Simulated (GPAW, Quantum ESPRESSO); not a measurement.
# Nb L₃ ELNES/XANES of NbRu (Pm-3m) from DFT

Do two independent programs agree on the Nb L₃ edge of NbRu (Pm-3m)? The same cell and functional are run with XSpectra and with GPAW.

Method: core-hole supercells, plane-wave PAW LDA (first program; GPAW 26.7.0 follows as the second), in Quantum ESPRESSO 7.5.

## Step 1: Starting point

The structure is cubic, space group Pm-3m (No. 221). Conventional cell: a = 3.184 Å, b = 3.184 Å, c = 3.184 Å, α = 90.00°, β = 90.00°, γ = 90.00°. Nearest to Ru lie 8 Nb at 2.76 Å. Nearest to Nb lie 8 Ru at 2.76 Å. Farther neighbours are not listed.

Coordinates:

```cif
data_structure
_symmetry_space_group_name_H-M 'Pm-3m'
_symmetry_Int_Tables_number 221
_cell_length_a 3.1840
_cell_length_b 3.1840
_cell_length_c 3.1840
_cell_angle_alpha 90.000
_cell_angle_beta 90.000
_cell_angle_gamma 90.000
_cell_volume 32.28
loop_
_atom_site_label
_atom_site_type_symbol
_atom_site_symmetry_multiplicity
_atom_site_Wyckoff_symbol
_atom_site_fract_x
_atom_site_fract_y
_atom_site_fract_z
_atom_site_occupancy
Ru1 Ru 1 b 0.50000 0.50000 0.50000 1
Nb1 Nb 1 a 0.00000 0.00000 0.00000 1
```

## Step 2: The field without a hole (Quantum ESPRESSO)

A plain self-consistent run shows whether there is a gap, which decides the set-up of the core-hole run.

scf.in reads:

```
&control
   calculation='scf', prefix='x', pseudo_dir='../pp', outdir='tmp', tprnfor=.true.
/
&system
   ibrav=0, nat=2, ntyp=2, nbnd=19
   ecutwfc=52, ecutrho=400
   occupations='smearing', smearing='mv', degauss=0.015
/
&electrons
   conv_thr=2.0e-08, electron_maxstep=120
   mixing_beta=0.5
/
ATOMIC_SPECIES
Ru 1.0 Ru.lda-spn-kjpaw.UPF
Nb3 1.0 Nb.lda-spn-kjpaw.UPF
CELL_PARAMETERS angstrom
  3.18400000 0.00000000 0.00000000
  0.00000000 3.18400000 0.00000000
  0.00000000 0.00000000 3.18400000
ATOMIC_POSITIONS crystal
Ru   0.50000000 0.50000000 0.50000000
Nb3  0.00000000 0.00000000 0.00000000
K_POINTS automatic
8 8 8 0 0 0
```

Ru.lda-spn-kjpaw.ld1.in reads:

```
&input
   title='Ru', zed=44., rel=1, iswitch=3, dft='PZ',
   config='[Kr] 5s2 5p0 4d6'
/
&inputp
   file_pseudopw='Ru.lda-spn-kjpaw.UPF', author='',
   lpaw=.true.,
   pseudotype=3,
   lloc=-1,
   rcloc=1.3,
   which_augfun='PSQ',
   rmatch_augfun_nc=.true.,
   nlcc=.true.,
   new_core_ps=.true.,
   rcore=1.0,
   tm=.true.,
   lgipaw_reconstruction=.true., use_paw_as_gipaw=.true.
/
6
4S  1  0  2.00  0.00  1.00  1.30  0.0
5S  2  0  2.00  0.00  1.00  1.30  0.0
4P  2  1  6.00  0.00  0.90  1.40  0.0
5P  2  1  0.00 -2.50  0.90  1.40  0.0
4D  3  2  6.00  0.00  1.10  1.70  0.0
4D  3  2  0.00  0.50  1.10  1.70  0.0
```

Nb.lda-spn-kjpaw.ld1.in reads:

```
&input
   title='Nb', zed=41., rel=1, iswitch=3, dft='PZ',
   config='[Kr] 5s2 5p0 4d3'
/
&inputp
   file_pseudopw='Nb.lda-spn-kjpaw.UPF', author='',
   lpaw=.true.,
   pseudotype=3,
   lloc=-1,
   rcloc=1.5,
   which_augfun='PSQ',
   rmatch_augfun_nc=.true.,
   nlcc=.true.,
   new_core_ps=.true.,
   rcore=1.2,
   tm=.true.,
   lgipaw_reconstruction=.true., use_paw_as_gipaw=.true.
/
6
4S  1  0  2.00  0.00  1.10  1.15  0.0
5S  2  0  2.00  0.00  1.10  1.15  0.0
4P  2  1  6.00  0.00  1.10  1.50  0.0
5P  3  1  0.00  0.00  1.10  1.50  0.0
4D  3  2  3.00  0.00  1.30  1.70  0.0
4D  3  2  0.00  1.00  1.30  1.70  0.0
```

Launch:

```bash
$ OMP_NUM_THREADS=1 mpirun --oversubscribe --bind-to none -np 4 pw.x -nk 4 -in scf.in > scf.out
```

Log:

```text
     [... banner and references ...]
using ibrav=0 with symmetry is DISCOURAGED, use correct ibrav instead

     G-vector sticks info
     --------------------

     Using Slab Decomposition

     bravais-lattice index     =            0
     lattice parameter (alat)  =       6.0169  a.u.
     unit-cell volume          =     217.8290 (a.u.)^3
     number of atoms/cell      =            2
     number of atomic types    =            2
     number of electrons       =        29.00
     number of Kohn-Sham states=           19
     kinetic-energy cutoff     =      52.0000  Ry
     charge density cutoff     =     400.0000  Ry
     scf convergence threshold =      2.0E-08
     mixing beta               =       0.5000
     number of iterations used =            8  plain     mixing
     Exchange-correlation= SLA  PZ   NOGX NOGC
                           (   1   1   0   0   0   0   0)

     celldm(1)=   6.016888  celldm(2)=   0.000000  celldm(3)=   0.000000
     celldm(4)=   0.000000  celldm(5)=   0.000000  celldm(6)=   0.000000

     crystal axes: (cart. coord. in units of alat)
               a(1) = (   1.000000   0.000000   0.000000 )
               a(2) = (   0.000000   1.000000   0.000000 )
               a(3) = (   0.000000   0.000000   1.000000 )

     reciprocal axes: (cart. coord. in units 2 pi/alat)
               b(1) = (  1.000000  0.000000  0.000000 )
               b(2) = (  0.000000  1.000000  0.000000 )
               b(3) = (  0.000000  0.000000  1.000000 )

     PseudoPot. #1 for Ru:     Pseudo is Projector augmented-wave + core cor, Zval = 16.0

     PseudoPot. #2 for Nb:     Pseudo is Projector augmented-wave + core cor, Zval = 13.0

     atomic species   valence    mass     pseudopotential
     Ru               16.00     1.00000     Ru( 1.00)
     Nb3              13.00     1.00000     Nb( 1.00)

     48 Sym. Ops., with inversion, found

   Cartesian axes

     site n.     atom                  positions (alat units)
         1        Ru     tau(   1) = (   0.5000000   0.5000000   0.5000000  )
         2        Nb3    tau(   2) = (   0.0000000   0.0000000   0.0000000  )

     number of k points=    35  Marzari-Vanderbilt smearing, width (Ry)=  0.0150
                       cart. coord. in units 2pi/alat
        k(    1) = (   0.0000000   0.0000000   0.0000000), wk =   0.0039062
        k(    2) = (   0.0000000   0.0000000   0.1250000), wk =   0.0234375
        k(    3) = (   0.0000000   0.0000000   0.2500000), wk =   0.0234375
        k(    4) = (   0.0000000   0.0000000   0.3750000), wk =   0.0234375
        k(    5) = (   0.0000000   0.0000000  -0.5000000), wk =   0.0117188
[...]
k(   33) = (   0.3750000   0.3750000  -0.5000000), wk =   0.0468750
        k(   34) = (   0.3750000  -0.5000000  -0.5000000), wk =   0.0234375
        k(   35) = (  -0.5000000  -0.5000000  -0.5000000), wk =   0.0039062

     Dense  grid:    29423 G-vectors     FFT dimensions: (  40,  40,  40)

     Smooth grid:    11067 G-vectors     FFT dimensions: (  27,  27,  27)

     Initial potential from superposition of free atoms

     starting charge      28.9984, renormalised to      29.0000
     Starting wfcs are   23 randomized atomic wfcs
     Checking if some PAW data can be deallocated...

     per-process dynamical memory:    45.0 Mb

     Self-consistent Calculation

     iteration #  1     ecut=    52.00 Ry     beta= 0.50
     Davidson diagonalization with overlap
     ethr =  1.00E-02,  avg # of iterations =  2.0

     total energy              =    -748.62816894 Ry
     estimated scf accuracy    <       0.35294492 Ry

     iteration #  2     ecut=    52.00 Ry     beta= 0.50
     Davidson diagonalization with overlap
     ethr =  1.22E-03,  avg # of iterations =  3.0

     total energy              =    -748.43587381 Ry
     estimated scf accuracy    <       4.07385151 Ry

     iteration #  3     ecut=    52.00 Ry     beta= 0.50
[...]
iteration #  7     ecut=    52.00 Ry     beta= 0.50
     Davidson diagonalization with overlap
     ethr =  2.03E-07,  avg # of iterations =  2.4

     total energy              =    -748.82020043 Ry
     estimated scf accuracy    <       0.00000288 Ry

     iteration #  8     ecut=    52.00 Ry     beta= 0.50
     Davidson diagonalization with overlap
     ethr =  9.94E-09,  avg # of iterations =  2.2

     total energy              =    -748.82020117 Ry
     estimated scf accuracy    <       0.00000094 Ry

     iteration #  9     ecut=    52.00 Ry     beta= 0.50
     Davidson diagonalization with overlap
     ethr =  3.24E-09,  avg # of iterations =  1.9

     End of self-consistent calculation

          k = 0.0000 0.0000 0.0000 (  1357 PWs)   bands (ev):

   -52.5048 -35.0285 -22.5282 -22.5282 -22.5282 -10.9698 -10.9698 -10.9698
    12.8448  14.7721  14.7721  18.1521  18.1521  18.1521  21.2244  21.2244
    23.7850  23.7850  23.7850

          k = 0.0000 0.0000 0.1250 (  1370 PWs)   bands (ev):

   -52.5038 -35.0253 -22.5409 -22.5261 -22.5261 -11.0287 -10.9689 -10.9689
    13.1725  14.9368  15.0320  18.1319  18.1319  18.2632  20.8672  21.3555
    22.9929  22.9929  23.5678

          k = 0.0000 0.0000 0.2500 (  1386 PWs)   bands (ev):

   -52.5013 -35.0171 -22.5712 -22.5210 -22.5210 -11.1687 -10.9669 -10.9669
[...]
21.6511  21.6511  23.0159

          k = 0.0000 0.0000 0.3750 (  1386 PWs)   bands (ev):

[...]
20.5830  21.6474  22.3940

          k = 0.0000 0.0000-0.5000 (  1406 PWs)   bands (ev):

[...]
20.1532  21.3763  22.0968

          k = 0.0000 0.1250 0.1250 (  1362 PWs)   bands (ev):

[...]
k = 0.0000 0.1250-0.5000 (  1386 PWs)   bands (ev):

[...]
k = 0.0000 0.2500-0.5000 (  1370 PWs)   bands (ev):

[...]
k = 0.0000 0.3750-0.5000 (  1374 PWs)   bands (ev):

[...]
k = 0.0000-0.5000-0.5000 (  1372 PWs)   bands (ev):

[...]
k = 0.1250 0.1250-0.5000 (  1388 PWs)   bands (ev):

[...]
k = 0.1250 0.2500-0.5000 (  1380 PWs)   bands (ev):

[...]
k = 0.1250 0.3750-0.5000 (  1390 PWs)   bands (ev):

[...]
k = 0.1250-0.5000-0.5000 (  1392 PWs)   bands (ev):

[...]
k = 0.2500 0.2500 0.3750 (  1394 PWs)   bands (ev):

[...]
k = 0.2500 0.2500-0.5000 (  1378 PWs)   bands (ev):

[...]
k = 0.2500 0.3750 0.3750 (  1387 PWs)   bands (ev):

[...]
k = 0.2500 0.3750-0.5000 (  1378 PWs)   bands (ev):

[...]
k = 0.2500-0.5000-0.5000 (  1400 PWs)   bands (ev):

[...]
k = 0.3750 0.3750 0.3750 (  1397 PWs)   bands (ev):

[...]
k = 0.3750 0.3750-0.5000 (  1386 PWs)   bands (ev):

[...]
22.9426  23.4570  28.1821

          k = 0.3750-0.5000-0.5000 (  1380 PWs)   bands (ev):

[...]
16.6945  16.7404  16.7404  16.9427  18.1505  18.1505  20.2164  20.4028
    23.2350  23.6990  27.8574

          k =-0.5000-0.5000-0.5000 (  1376 PWs)   bands (ev):

   -52.4848 -34.9408 -22.6062 -22.6062 -22.6062 -11.2841 -11.2841 -11.2841
    17.0134  17.0134  17.0134  17.5505  17.5505  17.5505  20.2276  20.2276
    23.7197  23.7197  27.2930

     the Fermi energy is    20.4182 ev

!    total energy              =    -748.82020128 Ry
     total all-electron energy =    -16685.260757 Ry
     estimated scf accuracy    <       0.00000001 Ry
     smearing contrib. (-TS)   =      -0.00186598 Ry
     internal energy E=F+TS    =    -748.81833530 Ry

     The total energy is F=E-TS. E is the sum of the following terms:
     one-electron contribution =     -54.00336730 Ry
     hartree contribution      =      47.36382262 Ry
     xc contribution           =     -47.24846349 Ry
     ewald contribution        =    -255.85598356 Ry
     one-center paw contrib.   =    -439.07434358 Ry

     convergence has been achieved in   9 iterations

     Forces acting on atoms (cartesian axes, Ry/au):

     atom    1 type  1   force =     0.00000000    0.00000000    0.00000000
     atom    2 type  2   force =     0.00000000    0.00000000    0.00000000

     Total force =     0.000000     Total SCF correction =     0.000000

     XML data file, charge density, pseudopotentials, collected wavefunctions

=------------------------------------------------------------------------------=
   JOB DONE.
=------------------------------------------------------------------------------=
```

Elapsed: 10 s, on 4 MPI ranks of Arm Neoverse N1, shared host; peak memory 0.08 GiB.

Absorbing atoms carry a label of their own (element plus a letter or digit), as the spectrum program needs them as separate species.

The mesh shows no gap, so the system is treated as a metal and the core electron is put at the Fermi level (neutral cell).

## Step 3: Spectrum without a core hole, Nb atom 2 (Quantum ESPRESSO)

This cheap baseline ignores the attraction of the hole: it shows the absorber's empty states as they are in the ground state.

The absorber has 8 Ru at 2.76 Å and 6 Nb at 3.18 Å (cube and octahedron, as in bcc, site symmetry m-3m).

xspectra.in reads:

```
&input_xspectra
   calculation='xanes_dipole', edge='L3'
   prefix='x', outdir='tmp', xiabs=2, xe0=20.4182
   xonly_plot=.false., x_save_file='xanes.sav'
   xniter=3000, xcheck_conv=20, xerror=0.005
   xcoordcrys=.false., xepsilon(1)=1, xepsilon(2)=0, xepsilon(3)=0
/
&plot
   xnepoint=199, xemin=-10, xemax=45, terminator=.true., cut_occ_states=.true.
   xgamma=0.83
/
&pseudos
   filecore='../Nb.wfc'
/
&cut_occ
   cut_desmooth=0.1, cut_stepl=0.05, cut_stepu=0.05, cut_ierror=1e-5
/
7 7 7 0 0 0
```

Launch:

```bash
$ OMP_NUM_THREADS=1 mpirun --oversubscribe --bind-to none -np 4 xspectra.x -nk 4 -in xspectra.in > xspectra.out
```

Log:

```text
     [... banner and references ...]
Reading input_file

     calculation: xanes_dipole

     xepsilon  [cartesian coordinates]:   1.000000   0.000000   0.000000

     xonly_plot: FALSE
        => complete calculation: Lanczos + spectrum plot

     filecore (core-wavefunction file): ../Nb.wfc

     main plot parameters:
        cut_occ_states: TRUE
        gamma_mode:  constant
        -> using xgamma [eV]:  0.83
        xemin [eV]: -10.00
        xemax [eV]:  45.00
        xnepoint:  199
        xe0 [eV]:  20.418200 (energy zero read in input file)

[...]
Results of STEP 1 successfully written in x_save_file
     x_save_file name:
     ->  xanes.sav
     x_save_file version:  2

     ... End STEP 1 ...

     ... Begin STEP 2 ...

     The spectrum is calculated using the following parameters:
        xe0 [eV]:   20.4182
        the occupied states are elimintate from the spectrum
        xemin [eV]: -10.00
        xemax [eV]:  45.00
        xnepoint:  199
        constant broadening parameter [eV]:    0.830
        Core level energy [eV]:  -2371.
         (from electron binding energy of neutral atoms in X-ray data booklet)

     Cross-section successfully written in xanes.dat

     ... End STEP 2 ...

                                END JOB XSpectra
```

Wall time 1.7 min (4 MPI ranks); peak memory 0.08 GiB; 6.8 min of CPU time.

The Nb L₃ spectrum, Nb atom 2, no core hole (energy from the energy zero of the input (xe0, at the border of filled and empty states); intensity scaled to a mean of 1 over the first 20 eV; the points at xe0, where the cut of filled states can leave a spike, are interpolated):

```csv
E (eV),intensity
-2.0,0.40
-1.0,0.89
0.0,2.38
1.0,2.92
2.0,1.98
3.0,1.58
4.0,1.02
5.0,0.76
6.0,0.63
7.0,0.57
8.0,0.51
9.0,0.57
10.0,0.78
11.0,0.82
12.0,0.86
13.0,0.89
14.0,0.88
15.0,0.90
16.0,0.73
17.0,0.59
18.0,0.67
19.0,0.75
20.0,0.63
21.0,0.50
22.0,0.56
23.0,0.75
24.0,0.74
25.0,0.70
26.0,0.66
27.0,0.62
28.0,0.69
29.0,0.60
30.0,0.54
31.0,0.64
32.0,0.69
```

Main maxima below 30 eV (height): 0.6 eV (3.08), 15.0 eV (0.90), 18.9 eV (0.76), 23.3 eV (0.78) and 28.1 eV (0.69). At an L edge the dipole rule selects empty d (and weakly s) states on the absorber, and the strong line at the onset measures the empty part of its d band.

## Step 4: Supercell without a hole, the energy reference (Quantum ESPRESSO)

The photon energy needs a difference of total energies, so the cell and mesh of the coming hole run are first run without a hole.

scf.in reads:

```
&control
   calculation='scf', prefix='x', pseudo_dir='../pp', outdir='tmp', tprnfor=.true.
/
&system
   ibrav=0, nat=8, ntyp=2, nbnd=71
   ecutwfc=52, ecutrho=400
   occupations='smearing', smearing='mv', degauss=0.015
/
&electrons
   conv_thr=8.0e-08, electron_maxstep=120
   mixing_beta=0.5
/
ATOMIC_SPECIES
Ru 1.0 Ru.lda-spn-kjpaw.UPF
Nb 1.0 Nb.lda-spn-kjpaw.UPF
CELL_PARAMETERS angstrom
  3.18400000 3.18400000 3.18400000
  -3.18400000 3.18400000 -3.18400000
  -3.18400000 3.18400000 3.18400000
ATOMIC_POSITIONS crystal
Ru   0.50000000 0.00000000 0.00000000
Ru   0.00000000 0.50000000 0.00000000
Ru   0.50000000 0.50000000 0.50000000
Ru   0.00000000 0.00000000 0.50000000
Nb   0.00000000 0.00000000 0.00000000
Nb   0.50000000 0.50000000 0.00000000
Nb   0.00000000 0.50000000 0.50000000
Nb   0.50000000 0.00000000 0.50000000
K_POINTS automatic
6 6 6 0 0 0
```

Launch:

```bash
$ OMP_NUM_THREADS=1 mpirun --oversubscribe --bind-to none -np 4 pw.x -nk 4 -in scf.in > scf.out
```

Log:

```text
     [... banner and references ...]
[banner, memory and clock lines left out]
Found identity + (  0.5000 -0.5000 -0.0000) symmetry
     This is a supercell, fractional translations are disabled
     using ibrav=0 with symmetry is DISCOURAGED, use correct ibrav instead

     G-vector sticks info

     bravais-lattice index     =            0
     lattice parameter (alat)  =      10.4216  a.u.
     unit-cell volume          =     871.3162 (a.u.)^3
[...]
atom    1 type  1   force =    -0.00000000    0.00000000    0.00000000
     atom    2 type  1   force =     0.00000000    0.00000000    0.00000000
     atom    3 type  1   force =    -0.00000000   -0.00000000    0.00000000
[...]
atom    7 type  2   force =    -0.00000000   -0.00000000   -0.00000000
     atom    8 type  2   force =     0.00000000    0.00000000   -0.00000000

     Total force =     0.000000     Total SCF correction =     0.000000

     XML data file, charge density, pseudopotentials, collected wavefunctions
[key lines of the parts left out:]
!    total energy              =   -2995.28338945 Ry
the Fermi energy is    20.4253 ev
convergence has been achieved in  11 iterations
```

It took 1.8 min on 4 MPI ranks; peak memory 0.24 GiB; 7 min of CPU time.

Reference energy: -908058.185 eV with the cores included.

## Step 5: The atom with a core hole (Quantum ESPRESSO)

The frozen core must hold the hole, so the absorber gets a data set of its own.

Nb.lda-spn-kjpaw-2pch.ld1.in reads:

```
&input
   title='Nb', zed=41., rel=1, iswitch=3, dft='PZ',
   config='1s2 2s2 2p5 3s2 3p6 3d10 4s2 4p6 5s2 5p0 4d4'
/
&inputp
   file_pseudopw='Nb.lda-spn-kjpaw-2pch.UPF', author='',
   lpaw=.true.,
   pseudotype=3,
   lloc=-1,
   rcloc=1.5,
   which_augfun='PSQ',
   rmatch_augfun_nc=.true.,
   nlcc=.true.,
   new_core_ps=.true.,
   rcore=1.2,
   tm=.true.,
   zval=14,
   lgipaw_reconstruction=.true., use_paw_as_gipaw=.true.
/
6
4S  1  0  2.00  0.00  1.10  1.15  0.0
5S  2  0  2.00  0.00  1.10  1.15  0.0
4P  2  1  6.00  0.00  1.10  1.50  0.0
5P  3  1  0.00  0.00  1.10  1.50  0.0
4D  3  2  4.00  0.00  1.30  1.70  0.0
4D  3  2  0.00  1.00  1.30  1.70  0.0
```

Launch:

```bash
$ ld1.x < Nb.lda-spn-kjpaw-2pch.ld1.in > Nb.lda-spn-kjpaw-2pch.ld1.out
```

Log:

```text
     [... banner and references ...]
PAW data will be used for GIPAW calculation
     --------------------------- All-electron run ----------------------------

     Nb
     scalar relativistic calculation

     atomic number is 41.00
     dft =PZ   lsd =0 sic =0 latt =0  beta=0.20 tr2=1.0E-14
     Exchange-correlation= PZ
                           (   1   1   0   0   0   0   0)
     mesh =1227 r(mesh) = 100.62774 a.u. xmin = -7.00 dx = 0.01250
     1 Ry =  13.60569312 eV, c = 137.03599908

     n l     nl                  e(Ry)          e(Ha)          e(eV)
     1 0     1S 1( 2.00)     -1391.4743      -695.7372    -18931.9723
     2 0     2S 1( 2.00)      -199.5279       -99.7640     -2714.7160
     2 1     2P 1( 5.00)      -179.7857       -89.8928     -2446.1088
[...]
3 2     3D 1(10.00)       -16.6670        -8.3335      -226.7666
[...]
final scf error:  1.0E-15 reached in  37 iterations

     Etot =   -7455.381574 Ry,   -3727.690787 Ha, -101435.633804 eV

     Ekin =    7676.281152 Ry,    3838.140576 Ha,  104441.125677 eV
     Encl =  -17925.766437 Ry,   -8962.883219 Ha, -243892.477142 eV
     Eh   =    3015.420121 Ry,    1507.710061 Ha,   41026.880807 eV
     Exc  =    -221.316409 Ry,    -110.658205 Ha,   -3011.163147 eV

     normalization and overlap integrals

     s(1S/1S) =  1.000000  <r> =   0.0361  <r2> =    0.0018  r(max) =   0.0235
     s(1S/2S) = -0.008617
     s(1S/3S) = -0.003496
     s(1S/4S) = -0.001442
[...]
s(2S/2S) =  1.000000  <r> =   0.1570  <r2> =    0.0291  r(max) =   0.1319
[...]
s(2P/2P) =  1.000000  <r> =   0.1364  <r2> =    0.0227  r(max) =   0.1053
     s(2P/3P) = -0.001740
     s(2P/4P) = -0.000632
     s(2P/5P) = -0.000143
[...]
Encl =  -17925.766437 Ry,   -8962.883219 Ha, -243892.477142 eV
     Eh   =    3015.420121 Ry,    1507.710061 Ha,   41026.880807 eV
     Exc  =    -221.316409 Ry,    -110.658205 Ha,   -3011.163147 eV

     normalization and overlap integrals

[...]
s(3S/5S) = -0.000161
[...]
s(3P/5P) = -0.000099
     s(3D/3D) =  1.000000  <r> =   0.4152  <r2> =    0.2072  r(max) =   0.3203
     s(3D/4D) = -0.000244
     s(4S/4S) =  1.000000  <r> =   1.1170  <r2> =    1.4154  r(max) =   0.9989
     s(4S/5S) = -0.000091
     s(4P/4P) =  1.000000  <r> =   1.2388  <r2> =    1.7620  r(max) =   1.0767
     s(4P/5P) = -0.000054
     s(5S/5S) =  1.000000  <r> =   3.4378  <r2> =   13.5409  r(max) =   2.8546
     s(5P/5P) =  1.000000  <r> =   4.7699  <r2> =   26.6022  r(max) =   3.8054
     s(4D/4D) =  1.000000  <r> =   1.8456  <r2> =    4.2059  r(max) =   1.3484

     ------------------------ End of All-electron run ------------------------

     ---------------------- Testing the pseudopotential ----------------------

     Nb
     scalar relativistic calculation

     atomic number is 41.00   valence charge is 14.00
     dft = SLA  PZ   NOGX NOGC   lsd =0 sic =0 latt =0  beta=0.20 tr2=1.0E-14
     mesh =1227 r(mesh) = 100.62774 xmin = -7.00 dx = 0.01250

     n l     nl             e AE (Ry)        e PS (Ry)    De AE-PS (Ry)
[...]
3 1     5P   1( 0.00)       -0.11383       -0.11383       -0.00001
     3 2     4D   1( 4.00)       -0.44795       -0.44792       -0.00003

     eps = 8.3E-16  iter =  6

     Etot =   -7455.381574 Ry,   -3727.690787 Ha, -101435.633804 eV
     Etotps =  -337.061175 Ry,    -168.530588 Ha,   -4585.950915 eV

     Ekin =     191.716675 Ry,      95.858338 Ha,    2608.438249 eV
     Encl =    -417.593651 Ry,    -208.796825 Ha,   -5681.651062 eV
     Ehrt =     110.132565 Ry,      55.066282 Ha,    1498.429880 eV
     Ecxc =    -221.316765 Ry,    -110.658382 Ha,   -3011.167982 eV
     (Ecc =      -2.475096 Ry,      -1.237548 Ha,     -33.675400 eV)

     ---------------------- End of pseudopotential test ----------------------
```

It took 1.1 s on 1 MPI rank; peak memory 0.12 GiB.

(Continued in part 2 of 4.)

[Banner, clock and machine lines of the logs are left out without a mark of their own.]

[Logs are printed without paths, hosts, clocks, repeated set-up lines and the standing remarks that a program may print on its own settings, such as how far it seeks lower states.]

[Hosts, paths, dates, database ids (printed as entryN), source tags and the programs' standing remarks are cut or masked in the printed files.]

[Lists of maxima count a maximum above −3 eV only where it reaches 4 % of the highest in the window and stands out from its surroundings by 2 % of it (1.5 % where it reaches 55 %); shoulders and weaker maxima are passed over, and of the rest the first, up to two pre-edge ones and the few strongest are named.]
